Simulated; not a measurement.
## How much does Rh in Cu(111), 2x2 scatter?

Aim: the resistance that Rh in Cu(111), 2x2 adds to the host.

Program: an electronic-structure code. Level of theory: plane-wave DFT, PBE, PAW files; ballistic transport by layer matching (Landauer), zero bias, in the first sound run; inputs show where later runs differ. Results are calculated unless marked as measured.

Most raw output is cut from this account.

### 1. The starting structure

The cell holds 44 atoms: 43 Cu and 1 Rh. Its edges and angles: a = 5.112 Å, b = 5.112 Å, c = 23.005 Å, α = 86.8°, β = 93.2°, γ = 120.0°. It derives from Cu. Regions: lead, 24 atoms (24 Cu); scattering region, 20 atoms (19 Cu and 1 Rh). The structure is stacked along c, and the current runs across the ab planes.

### 2. Transmission at ideal sites

The defect sits in one plane of the supercell, all atoms on ideal sites; the layers about the cell's end are the lead. The mesh across the current, 12×12, is finer than the density's, because channels open and close sharply across the zone. Energies from -0.1 to 0.1 eV in steps of 0.05 eV are too few for the program's thermal sum, so it prints no conductance; for a metal the transmission near the Fermi level serves, at a fraction of the cost.

input.yaml reads:

```yaml
crystal:
  lattice:
    - [5.1123254594, 0.0, 0.0]
    - [-2.5561627297, 4.4274037203, 0.0]
    - [-1.2780813649, 0.73790062, 22.9580794202]
  atoms:
    - { symbol: Cu, position: [0.0075757576, 0.9924242424, 0.0454545455] }
    - { symbol: Cu, position: [0.0075757576, 0.4924242424, 0.0454545455] }
    - { symbol: Cu, position: [0.5075757576, 0.9924242424, 0.0454545455] }
    - { symbol: Cu, position: [0.5075757576, 0.4924242424, 0.0454545455] }
    - { symbol: Cu, position: [0.1893939394, 0.3106060606, 0.1363636364] }
    - { symbol: Cu, position: [0.1893939394, 0.8106060606, 0.1363636364] }
    - { symbol: Cu, position: [0.6893939394, 0.3106060606, 0.1363636364] }
    - { symbol: Cu, position: [0.6893939394, 0.8106060606, 0.1363636364] }
[... 32 atom lines left out ...]
    - { symbol: Cu, position: [0.3257575758, 0.1742424242, 0.9545454545] }
    - { symbol: Cu, position: [0.3257575758, 0.6742424242, 0.9545454545] }
    - { symbol: Cu, position: [0.8257575758, 0.1742424242, 0.9545454545] }
    - { symbol: Cu, position: [0.8257575758, 0.6742424242, 0.9545454545] }
kpoints:
  mp_grid: { grid: [5, 5, 1] }
hamiltonian:
  xc: pbe
scf:
  occupations: { method: fermi_dirac, width: 0.1 }
output:
  transmission: { leads: [[0, 4]], kmesh: [12, 12], e_range: [-0.1, 0.1], de: 0.05 }
  write_potential: true
  write_density: true
  volumetric_format: npy
  elf: true
```

Command:

```bash
> dft run input.yaml --threads 8 --pin off --max-ram 15360MiB --backend cpu --events-out ev --progress --plain --runs-dir out
```

It took 3.7 min on 8 threads of Arm Neoverse V1, shared host; peak memory 8.7 GiB.

Numbers from this step:

| Property | Result |
| --- | --- |
| free energy | -291285.2551 eV |
| energy at zero smearing | -291284.9604 eV |
| Fermi energy | 16.93 eV |
| cell area | 22.63 Å² |
| transmission per spin nearest the Fermi level | 2.597 |
| open channels per spin nearest the Fermi level | 3.146 |
| step of the lead's potential | 3.9 meV |

Per spin. Transmission, zone mean against energy, zero at the Fermi level:

```
energy (eV)  transmission, zone mean
    -0.1000                     2.49
    -0.0500                     2.55
     0.0000                     2.60
     0.0500                     2.65
     0.1000                     2.66
```

Per spin. Open channels, zone mean, lead against energy, zero at the Fermi level:

```
energy (eV)  open channels, zone mean, lead
    -0.1000                            3.15
    -0.0500                            3.15
     0.0000                            3.15
     0.0500                            3.15
     0.1000                            3.12
```

Transmission over k1 and k2. At 0.0000 eV from the Fermi level.

Values, 12 rows by 12 columns:
```
2.35 3.11 2.39 2.61 2.61 2.39 3.11 2.35 2.52 2.43 2.44 2.52
2.55 2.39 3.22 2.44 2.68 2.44 3.21 2.39 2.54 2.28 2.38 2.44
2.50 2.61 2.44 3.33 2.37 2.37 3.32 2.44 2.61 2.50 2.28 2.43
2.54 2.61 2.68 2.37 2.31 2.73 2.31 2.38 2.68 2.61 2.54 2.52
2.35 2.39 2.44 2.37 2.73 2.94 2.94 2.73 2.38 2.44 2.39 2.35
3.07 3.11 3.21 3.32 2.31 2.94 2.83 2.94 2.31 3.32 3.21 3.11
2.35 2.35 2.39 2.44 2.38 2.73 2.94 2.94 2.73 2.37 2.44 2.39
2.54 2.52 2.54 2.61 2.68 2.38 2.31 2.73 2.31 2.37 2.68 2.61
2.50 2.43 2.28 2.50 2.61 2.44 3.32 2.37 2.37 3.33 2.44 2.61
2.55 2.44 2.38 2.28 2.54 2.39 3.21 2.44 2.68 2.44 3.22 2.39
2.35 2.52 2.44 2.43 2.52 2.35 3.11 2.39 2.61 2.61 2.39 3.11
3.08 2.35 2.55 2.50 2.54 2.35 3.07 2.35 2.54 2.50 2.55 2.35
```
Columns: k1 (b1) from -0.5 to 0.417; rows upwards: k2 (b2) from -0.5 to 0.417.

Open channels over k1 and k2. At 0.0000 eV from the Fermi level.

Values, 12 rows by 12 columns:
```
3.00 4.00 3.00 3.00 3.00 3.00 4.00 3.00 3.00 3.00 3.00 3.00
3.00 3.00 4.00 3.00 3.00 3.00 4.00 3.00 3.00 3.00 3.00 3.00
3.00 3.00 3.00 4.00 3.00 3.00 4.00 3.00 3.00 3.00 3.00 3.00
3.00 3.00 3.00 3.00 3.00 3.00 3.00 3.00 3.00 3.00 3.00 3.00
3.00 3.00 3.00 3.00 3.00 3.00 3.00 3.00 3.00 3.00 3.00 3.00
4.00 4.00 4.00 4.00 3.00 3.00 3.00 3.00 3.00 4.00 4.00 4.00
3.00 3.00 3.00 3.00 3.00 3.00 3.00 3.00 3.00 3.00 3.00 3.00
3.00 3.00 3.00 3.00 3.00 3.00 3.00 3.00 3.00 3.00 3.00 3.00
3.00 3.00 3.00 3.00 3.00 3.00 4.00 3.00 3.00 4.00 3.00 3.00
3.00 3.00 3.00 3.00 3.00 3.00 4.00 3.00 3.00 3.00 4.00 3.00
3.00 3.00 3.00 3.00 3.00 3.00 4.00 3.00 3.00 3.00 3.00 4.00
4.00 3.00 3.00 3.00 3.00 3.00 4.00 3.00 3.00 3.00 3.00 3.00
```
Columns: k1 (b1) from -0.5 to 0.417; rows upwards: k2 (b2) from -0.5 to 0.417.

Valence density in the ca plane at fractional y = 0.083, with atoms of Rh and Cu within 0.2 Å of it. It is the smooth field of the valence electrons, not physical close to the nuclei.

Values in e/Å³, 8 rows by 16 columns, each cell a mean:
```
 0  0  7  5  0  0  0  0  7 23  0  0  0  0  1 12
 0  0  9  6  0  0  0  0  2  4  0  0  0  1  0  1
 0  0  1  0  1  1  0  1  0  0  0  1  0  2  0  1
 0  0  0  0  1  1  0  0  1  3  0  0  0  0  1 13
 0  0  7  5  0  0  0  0  4  9  0  0  0  0  1 12
 0  0  9  6  0  0  0  0  2  3  0  0  0  1  0  1
 0  0  1  0  1  1  0  1  0  0  0  1  0  2  0  1
 0  0  0  0  1  1  0  0  1  3  0  0  0  0  1 13
```
Columns run along c (16.0 Å, from fractional 0.11 to 0.80 of the cell), rows up along a (5.1 Å). Atoms in or near the plane, at fractional coordinates: Rh at (0.50, 0.42), Cu at (0.50, 0.92), Cu at (0.77, 0.46), Cu at (0.77, 0.96).

Electrostatic potential energy in the ca plane at fractional y = 0.083, with atoms of Rh and Cu within 0.2 Å of it. With pseudopotentials it is smooth inside the atoms' cores, unlike the true potential.

Ten even steps from '0' (-38 eV) to '9' (19 eV), each cell a mean:
```
99999962248999999999998400169999999999995001
99999830027999999999998400179999999988997435
99999830038999999999999632589988999756899888
99999963369986789987899988999877898534799999
99999998899963479976799999999867898645899878
99899999999853479987899865799988999878997424
99999997789976789999998500169999999999995000
99999962248999999999997100049999999999995001
99999830027999999999997100059999999988997435
99999830038999999999998511379988999756899888
99999963369986789988899876899877898534799999
99999998899963479976799999999867898645899878
99899999999853479987899987899988999878997424
99999997789976789998999621489999999999995000
```
Columns run along c (16.0 Å, from fractional 0.11 to 0.80 of the cell; values clipped at the 3rd and 97th percentile), rows up along a (5.1 Å). Atoms in or near the plane, at fractional coordinates: Rh at (0.50, 0.42), Cu at (0.50, 0.92), Cu at (0.77, 0.46), Cu at (0.77, 0.96).

ELF in the ca plane at fractional y = 0.083, with atoms of Rh and Cu within 0.2 Å of it. It is the smooth field of the valence electrons, not physical close to the nuclei.

Ten even steps from '0' (0.17) to '9' (0.81), each cell a mean:
```
10011001200100001111110169300111111111100473
10011016720111111111110168200110010000000110
00011015510110001100010011000000000000000000
10011001100000000000000000010000000010001000
10000000000000000000001111110000000000000000
10000110011001000000001123211000000000000021
10000000000000000000011378621100000000100483
10011002200100000101111699841111100111100473
10011016720111110011111689731110010000000110
00011015510110000000011367411000000000000000
10011001100000000000001122110000000010001000
10000000001000000000001111110000000000000000
10000110011001000000001000000000000000000021
10000000000000000000000012100100010000100483
```
Columns run along c (16.0 Å, from fractional 0.11 to 0.80 of the cell), rows up along a (5.1 Å). Atoms in or near the plane, at fractional coordinates: Rh at (0.50, 0.42), Cu at (0.50, 0.92), Cu at (0.77, 0.46), Cu at (0.77, 0.96).

Over the solved energies the transmission per spin lies between 2.49 and 2.66, out of 3.14 channels of the lead on average (up to 3.15).

### 3. Resistance at ideal sites

This step: plane-wave DFT, PBE, PAW files; ballistic transport by layer matching (Landauer), zero bias; area resistance of the defect plane and resistivity an atomic per cent.

This step gave:

```yaml
area_resistance: 0.1955 fΩ m²
t_over_the_leads_mean_channel_count: 0.8261
resistivity_per_at_scaled_from_this_dense_plane_with_the_factor_3_over_4_for_isotropic_scattering: 2.811 µΩ cm
```

Averaged over the energies near the Fermi level, 82.6 % of the channels pass, which makes 0.196 fΩ m².

By hand, with T and the leads' channels N averaged over the energies near the Fermi level: RA = A (h/2e²)(1/T − 1/N) = 22.63×10⁻²⁰ m² × 12 906 Ω × (1/2.599 − 1/3.146) = 0.196 fΩ m². Per atomic per cent: RA × A / V_atom × 0.01 × 3/4 = 2.81 µΩ cm, with the host's V_atom = 11.81 Å³.

### 4. Relaxing the neighbours

The neighbours of the defect are let go while the lead's layers stay on their sites, since a lead must repeat to 0.01 Å.

This step: plane-wave DFT, PBE, PAW files; relaxation with the lead's layers held.

Changes to input.yaml since step 2:

```diff
@@ -56,7 +56,6 @@
   occupations: { method: fermi_dirac, width: 0.1 }
-output:
-  transmission: { leads: [[0, 4]], kmesh: [12, 12], e_range: [-0.1, 0.1], de: 0.05 }
-  write_potential: true
-  write_density: true
-  volumetric_format: npy
-  elf: true
+relax:
+  f_tol: 0.03
+  max_steps: 40
+  constraints:
+    - { sites: [0, 1, 2, 3, 4, 5, 6, 7, 8, 9, 10, 11, 32, 33, 34, 35, 36, 37, 38, 39, 40, 41, 42, 43] }
```

Run time: 1.9 min. Hardware: 8 threads; peak memory 9 GiB; 13 min of CPU time.

Step by step:

```
step  energy less that of the first step (eV)  largest force component (eV/Å)
   1                                   0.0000                          0.2077
   2                                  -0.0156                          0.1071
   3                                  -0.0213                          0.0105
```

Forces are held to the 4 operations that the run works with; a distortion that breaks them can't arise in this run.

The atoms that moved most (Å):

```
atom      dx      dy      dz  length
Cu28   0.000   0.008   0.028   0.029
Cu25  -0.007  -0.004   0.028   0.029
Cu19   0.007   0.004  -0.028   0.029
Cu18   0.000  -0.008  -0.028   0.029
Cu27   0.007  -0.004   0.028   0.029
Cu17  -0.007   0.004  -0.028   0.029
Cu32   0.000   0.000   0.014   0.014
Cu14   0.000   0.000  -0.014   0.014
```

Numbers from this step:

```
free energy             : -291285.2763 eV
energy at zero smearing : -291284.9809 eV
```

The largest force component on a free atom ends at 0.010 eV/Å, under the tolerance of 0.03, after 3 steps.

### 5. Transmission after relaxation, relaxed yes

The transmission is solved again on the relaxed atoms.

This step: plane-wave DFT, PBE, PAW files; ballistic transport by layer matching (Landauer), zero bias.

input.yaml reads:

```yaml
crystal:
  lattice:
    - [5.1123254594, 0.0, 0.0]
    - [-2.5561627297, 4.4274037203, 0.0]
    - [-1.2780813649, 0.73790062, 22.9580794202]
  atoms:
    - { symbol: Cu, position: [0.0075757576, 0.9924242424, 0.0454545455] }
    - { symbol: Cu, position: [0.0075757576, 0.4924242424, 0.0454545455] }
    - { symbol: Cu, position: [0.5075757576, 0.9924242424, 0.0454545455] }
    - { symbol: Cu, position: [0.5075757576, 0.4924242424, 0.0454545455] }
    - { symbol: Cu, position: [0.1893939394, 0.3106060606, 0.1363636364] }
    - { symbol: Cu, position: [0.1893939394, 0.8106060606, 0.1363636364] }
    - { symbol: Cu, position: [0.6893939394, 0.3106060606, 0.1363636364] }
    - { symbol: Cu, position: [0.6893939394, 0.8106060606, 0.1363636364] }
[... 32 atom lines left out ...]
    - { symbol: Cu, position: [0.3257575758, 0.1742424242, 0.9545454545] }
    - { symbol: Cu, position: [0.3257575758, 0.6742424242, 0.9545454545] }
    - { symbol: Cu, position: [0.8257575758, 0.1742424242, 0.9545454545] }
    - { symbol: Cu, position: [0.8257575758, 0.6742424242, 0.9545454545] }
kpoints:
  mp_grid: { grid: [5, 5, 1] }
hamiltonian:
  xc: pbe
scf:
  occupations: { method: fermi_dirac, width: 0.1 }
output:
  transmission:
    leads: [[0, 4]]
    kmesh: [10, 10]
    e_range: [-0.05, 0.05]
    de: 0.05
  write_potential: true
  write_density: true
  volumetric_format: npy
```

The job ended after 3 min (8 threads; peak memory 8.7 GiB; 18 min of CPU time).

This step gave:

* transmission per spin nearest the Fermi level: 2.577
* open channels per spin nearest the Fermi level: 3.21
* step of the lead's potential: 4.6 meV

Per spin. Table of transmission, zone mean by energy, zero at the Fermi level:

```
energy (eV)  transmission, zone mean
    -0.0500                     2.57
     0.0000                     2.58
     0.0500                     2.65
```

Transmission over k1 and k2. At 0.0000 eV from the Fermi level.

Values, 10 rows by 10 columns:
```
2.39 3.06 2.45 2.64 2.44 3.06 2.38 2.49 2.42 2.50
2.54 2.45 3.21 2.49 2.49 3.21 2.44 2.47 2.42 2.42
2.53 2.64 2.49 3.17 1.38 3.17 2.49 2.64 2.47 2.49
2.38 2.44 2.49 1.38 2.95 2.95 1.37 2.49 2.44 2.38
3.00 3.06 3.21 3.17 2.95 2.88 2.95 3.17 3.21 3.06
2.38 2.38 2.44 2.49 1.37 2.95 2.95 1.38 2.49 2.44
2.53 2.49 2.47 2.64 2.49 3.17 1.38 3.17 2.49 2.64
2.54 2.42 2.42 2.47 2.44 3.21 2.49 2.49 3.21 2.45
2.39 2.50 2.42 2.49 2.38 3.06 2.44 2.64 2.45 3.06
3.01 2.39 2.54 2.53 2.38 3.00 2.38 2.53 2.54 2.39
```
Columns: k1 (b1) from -0.5 to 0.4; rows upwards: k2 (b2) from -0.5 to 0.4.

Over the solved energies the transmission per spin lies between 2.57 and 2.65, out of 3.21 channels of the lead on average (up to 3.21).

### 6. Resistance after relaxation

This step: plane-wave DFT, PBE, PAW files; ballistic transport by layer matching (Landauer), zero bias; area resistance of the defect plane and resistivity an atomic per cent.

This step gave:

| Property | Result |
| --- | --- |
| area resistance | 0.2143 fΩ m² |
| T over the leads' mean channel count | 0.8094 |
| resistivity per at.% scaled from this dense plane, with the factor 3/4 for isotropic scattering | 3.080 µΩ cm |

Averaged over the energies near the Fermi level, 80.9 % of the channels pass, which makes 0.214 fΩ m², against 0.196 on ideal sites.

### 7. The same junction, with changed settings

A repeat with a changed input, to see how far the result depends on it.

This step: plane-wave DFT, PBE, PAW files; ballistic transport by layer matching (Landauer), zero bias; changed: scf.occupations.method = "gaussian", scf.occupations.width = 0.05, crystal.symmetry = {"detect": false}, scf.occupations.width = null, scf.occupations.method = "tetrahedron".

input.yaml reads:

```yaml
crystal:
  lattice:
    - [5.1123254594, 0.0, 0.0]
    - [-2.5561627297, 4.4274037203, 0.0]
    - [-1.2780813649, 0.73790062, 22.9580794202]
  atoms:
    - { symbol: Cu, position: [0.0075757576, 0.9924242424, 0.0454545455] }
    - { symbol: Cu, position: [0.0075757576, 0.4924242424, 0.0454545455] }
    - { symbol: Cu, position: [0.5075757576, 0.9924242424, 0.0454545455] }
    - { symbol: Cu, position: [0.5075757576, 0.4924242424, 0.0454545455] }
    - { symbol: Cu, position: [0.1893939394, 0.3106060606, 0.1363636364] }
    - { symbol: Cu, position: [0.1893939394, 0.8106060606, 0.1363636364] }
    - { symbol: Cu, position: [0.6893939394, 0.3106060606, 0.1363636364] }
    - { symbol: Cu, position: [0.6893939394, 0.8106060606, 0.1363636364] }
[... 32 atom lines left out ...]
    - { symbol: Cu, position: [0.3257575758, 0.1742424242, 0.9545454545] }
    - { symbol: Cu, position: [0.3257575758, 0.6742424242, 0.9545454545] }
    - { symbol: Cu, position: [0.8257575758, 0.1742424242, 0.9545454545] }
    - { symbol: Cu, position: [0.8257575758, 0.6742424242, 0.9545454545] }
  symmetry: { detect: false }
kpoints:
  mp_grid: { grid: [5, 5, 1] }
hamiltonian:
  xc: pbe
scf:
  occupations: { method: tetrahedron }
output:
  transmission: { leads: [[0, 4]], kmesh: [12, 12], e_range: [-0.1, 0.1], de: 0.05 }
  write_potential: true
  write_density: true
  volumetric_format: npy
```

Wall time 7.7 min (8 threads); peak memory 9.3 GiB; 53 min of CPU time.

Numbers from this step:

```yaml
free_energy: -291284.9736 eV
fermi_energy: 16.94 eV
transmission_per_spin_nearest_the_fermi_level: 2.609
open_channels_per_spin_nearest_the_fermi_level: 3.146
step_of_the_lead_s_potential: 12.6 meV
```

Per spin. The transmission, zone mean by energy, zero at the Fermi level:

```
energy (eV)  transmission, zone mean
    -0.1000                     2.50
    -0.0500                     2.55
     0.0000                     2.61
     0.0500                     2.66
     0.1000                     2.69
```

With the changed settings the transmission per spin nearest the Fermi level moves by 0.48 % from the earlier run's 2.60.

### 8. Outcome

```json
{
 "share of channels that pass, rigid": "0.826",
 "area resistance, rigid": "0.196 fΩ m²",
 "resistivity per at.% from the area resistance, times 3/4, rigid": "2.81 µΩ cm",
 "share of channels that pass, relaxed": "0.809",
 "area resistance, relaxed": "0.214 fΩ m²",
 "resistivity per at.% from the area resistance, times 3/4, relaxed": "3.08 µΩ cm"
}
```

In words: The plane of defects adds 0.21 fΩ m². Scaled to one atomic per cent that is 4.1 µΩ cm as it stands and 3.1 with the factor 3/4 for isotropic scattering on a spherical Fermi surface; with the reflection in place of the resistance taken as linear in the density it would be 2.5. These are rough estimates of the dilute value, not bounds. One Rh in each 2x2 cell reflects 19 % of the lead's channels. The relaxed cell differs by 9.6 % in resistance; between the two runs the lead's own channel count goes from 3.15 to 3.21, so sampling may have a part in it. The defects form a dense periodic sheet that scatters coherently, unlike a dilute random alloy. T and N are means over the solved energies nearest the Fermi level.

[Logs are printed without paths, hosts, clocks, repeated set-up lines and the standing remarks that a program may print on its own settings, such as how far it seeks lower states.]

[Hosts, paths, dates, database ids (printed as entryN), source tags and the programs' standing remarks are cut or masked in the printed files.]
